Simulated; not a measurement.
# Simulated STM of Pd(110)-(1x2)-I, longbridge site, part 2 of 2

Aim: Tersoff-Hamann images and vacuum spectra of Pd(110)-(1x2)-I, longbridge site.

Plane-wave DFT, r2SCAN, built-in PAW (the session's first sound run).

So far, work function, upper face (eV): step 2 (relaxing the slab) 4.32.

**3. Images and spectra (continued)**

Band density in the ca plane at fractional y = 0.000, with atoms of Pd and I within 0.2 Å of it.

Ten steps, logarithmic in the rise over the least value, from '0' (0.0 Å⁻³) to '9' (1.8 Å⁻³), each cell a mean:
```
25799973147887422578874210000000000000000000
23678752125775311356753100000000000000000000
12344320012443100123432100000000000000000000
01122100111111111011111000000000000000000000
00010011110000111110000000000000000000000000
00010011110000111110000000000000000000000000
01122100111111111001111000000000000000000000
12344420012443100123432100000000000000000000
23678752135775311357753200000000000000000000
25799973147887522578874210000000000000000000
25899973147888522689874210000000000000000000
24789863135786412588763111100000000000000000
13566531013553200356531111110000000000000000
11233210011221100022211122221000000000000000
01111001110000111000012211121000000000000000
00010011111001111100012112121000000000000000
01111001110000111000011211121000000000000000
11233210011221100123211122221000000000000000
13566531013553200356531111110000000000000000
24789863135786412588863111100000000000000000
25899974147888522689874210000000000000000000
```
Columns run along c (16.0 Å, from fractional 0.29 to 0.94 of the cell), rows up along a (7.8 Å). Atoms in or near the plane, at fractional coordinates: Pd at (0.35, 0.00), Pd at (0.35, 0.50), Pd at (0.46, 0.00), Pd at (0.46, 0.50), Pd at (0.57, 0.01), Pd at (0.57, 0.49), I at (0.65, 0.25).

Band density in the ca plane at fractional y = 0.000, with atoms of Pd and I within 0.2 Å of it.

Ten steps, logarithmic in the rise over the least value, from '0' (0.0 Å⁻³) to '9' (3.2 Å⁻³), each cell a mean:
```
24799963247887422579874210000000000000000000
13578752135775312357753100000000000000000000
12345421113443211234432100000000000000000000
01122111111121111111111000000000000000000000
00011111111001122111100000000000000000000000
00011111111001122111100000000000000000000000
01122111111111111111111000000000000000000000
12345421113443211234432100000000000000000000
13578752135776312367753100000000000000000000
24799963247887422579874210000000000000000000
24799974247887523689974210000000000000000000
24689863136886412588863111100000000000000000
12466531123554211356631112110000000000000000
01233211111221111123211222221000000000000000
00111111111001111111112211221000000000000000
00011111211001121100012112121100000000000000
00111111111011111111112211221000000000000000
01233311111222111123311222221000000000000000
12466631124554211356631112110000000000000000
24689863136886412588863111100000000000000000
25799974247887523689974210000000000000000000
```
Columns run along c (16.0 Å, from fractional 0.29 to 0.94 of the cell), rows up along a (7.8 Å). Atoms in or near the plane, at fractional coordinates: Pd at (0.35, 0.00), Pd at (0.35, 0.50), Pd at (0.46, 0.00), Pd at (0.46, 0.50), Pd at (0.57, 0.01), Pd at (0.57, 0.49), I at (0.65, 0.25).

By hand: a state at energy E under a flat barrier decays with κ = 0.512 √(barrier in eV) Å⁻¹. For the window at +0.3 V the mean barrier is 4.27 − (+0.15) = 4.12 eV, so κ = 1.04 Å⁻¹ for states at the zone centre; the fit gives 1.24 Å⁻¹. It is larger, as for states with momentum along the surface, which decay faster.

Over the biases and setpoints the corrugation runs from 1.2 to 2.1 Å.

**4. A changed input**

A run with a changed input: it repeats the earlier run that gave the images with kpoints.mp_grid.grid from [8, 22, 1] to [2, 6, 1]; its output block differs too.

input.yaml

```yaml
crystal:
  lattice:
    - [7.78, 0.0, 0.0]
    - [0.0, 2.7506453788, 0.0]
    - [0.0, 0.0, 24.5639373585]
  atoms:
    - { symbol: Pd, position: [0.0, 0.0, 0.3460357302] }
    - { symbol: Pd, position: [0.5, 0.0, 0.3460357302] }
    - { symbol: Pd, position: [0.25, 0.5, 0.402025235] }
    - { symbol: Pd, position: [0.75, 0.5, 0.402025235] }
    - { symbol: Pd, position: [-0.0045266078, 0.0, 0.4586588594] }
    - { symbol: Pd, position: [0.5045266078, 0.0, 0.4586588594] }
    - { symbol: Pd, position: [0.25, 0.5, 0.5131799931] }
    - { symbol: Pd, position: [0.75, 0.5, 0.5194439767] }
    - { symbol: Pd, position: [0.0055647381, 0.0, 0.5715463396] }
    - { symbol: Pd, position: [0.4944352619, 0.0, 0.5715463396] }
    - { symbol: I, position: [0.25, 0.0, 0.6512670845] }
kpoints:
  mp_grid: { grid: [2, 6, 1] }
hamiltonian:
  xc: r2scan
scf:
  occupations: { method: fermi_dirac, width: 0.05 }
  convergence: { dr2_threshold: 1.0e-09 }
  n_extra_bands: 23
efield:
  axis: 3
  dipole_correction: true
  ramp_position: 0.97
  ramp_width: 0.06
output:
  band_densities: [{ e_range: [-1.0, 0] }, { e_range: [0, 1.0] }]
  write_potential: true
  write_density: true
  volumetric_format: npy
```

Command:

```console
$ dft run input.yaml --threads 4 --pin off --max-ram 12288MiB --backend cpu --events-out ev --progress --plain --runs-dir out
```

Run time: 77 s. Hardware: 4 threads of Arm Neoverse V1, shared host; peak memory 2.7 GiB.

```csv
quantity,this run,earlier run,difference
"work function, upper face (eV)",4.245,4.266,-0.021
"work function, lower face (eV)",4.829,4.833,-0.0034
dipole along the normal (e·Å),0.06918,0.06706,0.0021
decay constant at -1 V (Å⁻¹),1.246,1.246,1.2e-4
decay constant at +1 V (Å⁻¹),1.204,1.119,0.085
```

What moves beyond 0.01 in its unit (for the dipole 0.5 % and 5e-5 e·Å): decay constant at +1 V (+0.0848 Å⁻¹), dipole along the normal (+0.00212 e·Å) and work function, upper face (-0.0214 eV).

The change shows in the results, which are not taken further.

**5. A changed input: kpoints.mp_grid.shift = [0.5, 0.5, 0.0]**

Another changed input: it repeats the earlier run that gave the images with kpoints.mp_grid.shift to [0.5, 0.5, 0.0]; its output block differs too.

input.yaml: that of step 4 with these lines changed.

```diff
@@ -18,3 +18,3 @@
 kpoints:
-  mp_grid: { grid: [2, 6, 1] }
+  mp_grid: { grid: [8, 22, 1], shift: [0.5, 0.5, 0.0] }
 hamiltonian:
```

It took 6.9 min on 4 threads; peak memory 4.9 GiB.

Numbers from this step:

* energy at zero smearing: -77381.1688 eV
* work function, upper face: 4.199 eV
* work function, lower face: 4.830 eV
* dipole along the normal: 0.07471 e·Å
* decay constant at -1 V: 1.238 Å⁻¹
* decay constant at +1 V: 1.098 Å⁻¹
* step between the vacuum levels: -0.6317 eV

```csv
quantity,this run,earlier run,difference
"work function, upper face (eV)",4.199,4.266,-0.067
"work function, lower face (eV)",4.830,4.833,-0.0025
dipole along the normal (e·Å),0.07471,0.06706,0.0076
decay constant at -1 V (Å⁻¹),1.238,1.246,-0.0077
decay constant at +1 V (Å⁻¹),1.098,1.119,-0.022
```

What moves beyond 0.01 in its unit (for the dipole 0.5 % and 5e-5 e·Å): dipole along the normal (+0.00765 e·Å), work function, upper face (-0.0671 eV) and decay constant at +1 V (-0.0217 Å⁻¹).

**6. Outcome**

```yaml
work_function: 4.27 eV
filled_states_sample_bias_minus_0p3_v_setpoint_the_mean_density_at_4_a: corrugation 2.1 Å, highest over I
filled_states_sample_bias_minus_1_v_setpoint_the_mean_density_at_4_a: corrugation 1.6 Å, highest over I
filled_states_sample_bias_minus_2_v_setpoint_the_mean_density_at_4_a: corrugation 1.6 Å, highest over I
empty_states_sample_bias_plus_0p3_v_setpoint_the_mean_density_at_4_a: corrugation 1.9 Å, highest over I
empty_states_sample_bias_plus_1_v_setpoint_the_mean_density_at_4_a: corrugation 1.2 Å, highest over I
empty_states_sample_bias_plus_2_v_setpoint_the_mean_density_at_4_a: corrugation 1.5 Å, highest over I
```

What this shows: The bright spots lie over I in the filled states and over I in the empty states, with corrugations from 1.2 to 2.1 Å. Between 3 and 5 Å the density falls as exp(−2κz) with κ from 0.98 to 1.28 Å⁻¹, so the current drops by a factor of 7.1 to 13 per ångström. The Tersoff-Hamann model takes an s-wave tip and leaves out forces between tip and sample. Images nearer than 3 Å are at the edge of what it can describe. The in-plane cell was held at the value typed in, not relaxed. Spin-orbit coupling is left out, which matters for the bands of elements this heavy.

[Logs are printed without paths, hosts, clocks, repeated set-up lines and the standing remarks that a program may print on its own settings, such as how far it seeks lower states.]

[Hosts, paths, dates, database ids (printed as entryN), source tags and the programs' standing remarks are cut or masked in the printed files.]
